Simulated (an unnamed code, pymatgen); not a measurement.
# SnMo, a series: the Sn site 1 moved along a free direction

Space group Pmma (no. 51), a = 4.6514 Å, b = 3.2974 Å, c = 4.6261 Å.

```
site  atom    x    y       z
  2f    Sn  3/4  1/2  0.2697
  2e    Mo  3/4    0  0.7794
```

The structure is made up (other elements in a known structure type) and was relaxed with DFT (PBEsol) in that symmetry; it need not be stable.

Simulated with pymatgen: kinematic powder X-ray diffraction, neutral independent atoms without anomalous dispersion, Lorentz-polarisation factor of an unpolarised beam without monochromator; isotropic B of 0.92 Å² (Sn) and 1.32 Å² (Mo). The library's third form-factor coefficient of Sn was corrected from 2.118 to 2.78.

Radiation: X-rays of λ = 0.4592 Å; lines of intensity 0.1 or more. Sites are counted in the order of the table. The series: the Sn site 1 moved along a free direction, symmetry kept. The site goes to (0.7500, 0.5000, 0.2613); (0.7500, 0.5000, 0.2362) at the smallest and largest shift.

Line positions don't change along the series; relative intensities do.

| 2θ (°) | hkl | shift (Å) = 0 | 0.0387 | 0.0774 | 0.1549 |
| --- | --- | --- | --- | --- | --- |
| 5.69 | 001 | <0.1 | 0.3 | 0.8 | 2.6 |
| 7.99 | 010 | 0.6 | 0.6 | 0.6 | 0.6 |
| 8.03 | 101 | 1.3 | 1.4 | 1.4 | 1.4 |
| 9.81 | 011 | 1.7 | 1.1 | 0.7 | <0.1 |
| 11.33 | 200 | 25.6 | 25.5 | 25.4 | 25.5 |
| 11.33 | 111 | 100.0 | 100.0 | 100.0 | 100.0 |
| 11.39 | 002 | 22.9 | 23.3 | 23.5 | 23.2 |
| 12.69 | 201 | <0.1 | <0.1 | 0.2 | 0.6 |
| 12.73 | 102 | 3.2 | 2.1 | 1.2 | 0.1 |
| 13.88 | 210 | 0.4 | 0.4 | 0.4 | 0.4 |
| 13.93 | 012 | 0.5 | 0.5 | 0.6 | 0.5 |
| 15.01 | 211 | 1.0 | 0.6 | 0.4 | <0.1 |
| 15.04 | 112 | <0.1 | 0.3 | 0.8 | 2.8 |
| 16.01 | 020 | 8.8 | 8.7 | 8.7 | 8.7 |
| 16.10 | 202 | 15.6 | 15.9 | 16.0 | 15.8 |
| 17.00 | 021 | <0.1 | <0.1 | <0.1 | 0.2 |
| 17.13 | 003 | <0.1 | <0.1 | 0.3 | 1.0 |
| 17.93 | 121 | 0.4 | 0.4 | 0.4 | 0.4 |
| 17.97 | 301 | 0.2 | 0.2 | 0.2 | 0.2 |
| 17.99 | 212 | 0.4 | 0.5 | 0.5 | 0.5 |
| 18.05 | 103 | 0.3 | 0.4 | 0.4 | 0.3 |
| 18.92 | 013 | 1.9 | 1.2 | 0.7 | <0.1 |
| 19.66 | 220 | 8.5 | 8.5 | 8.5 | 8.5 |
| 19.69 | 311 | 16.6 | 16.6 | 16.6 | 16.6 |
| 19.69 | 022 | 7.7 | 7.8 | 7.9 | 7.8 |
| 19.77 | 113 | 13.4 | 14.2 | 14.5 | 14.0 |

Among lines that reach an intensity of 2 and stay in both lists, at shift (Å) = 0.1549 102 falls most (3.2 to 0.1). Each list is scaled to its own strongest line, so a change of that line moves all others; ratios of lines are what counts.

Measured cost of this study's runs, whether or not they are used above (SnMo), all on 4 threads of Arm Neoverse V2, shared host:

| program | run | level | atoms | k-mesh | cutoff | runs | wall time |
| --- | --- | --- | --- | --- | --- | --- | --- |
| pymatgen | X-ray powder pattern | – | – | – | – | 4 | 1.1 s each |
| unnamed code | cell relaxation | PBEsol | 4 | 6×9×5 | 420 eV | 1 | 21 s |

[Logs are printed without paths, hosts, clocks, repeated set-up lines and the standing remarks that a program may print on its own settings, such as how far it seeks lower states.]

[A formula made up here can match a known compound.]
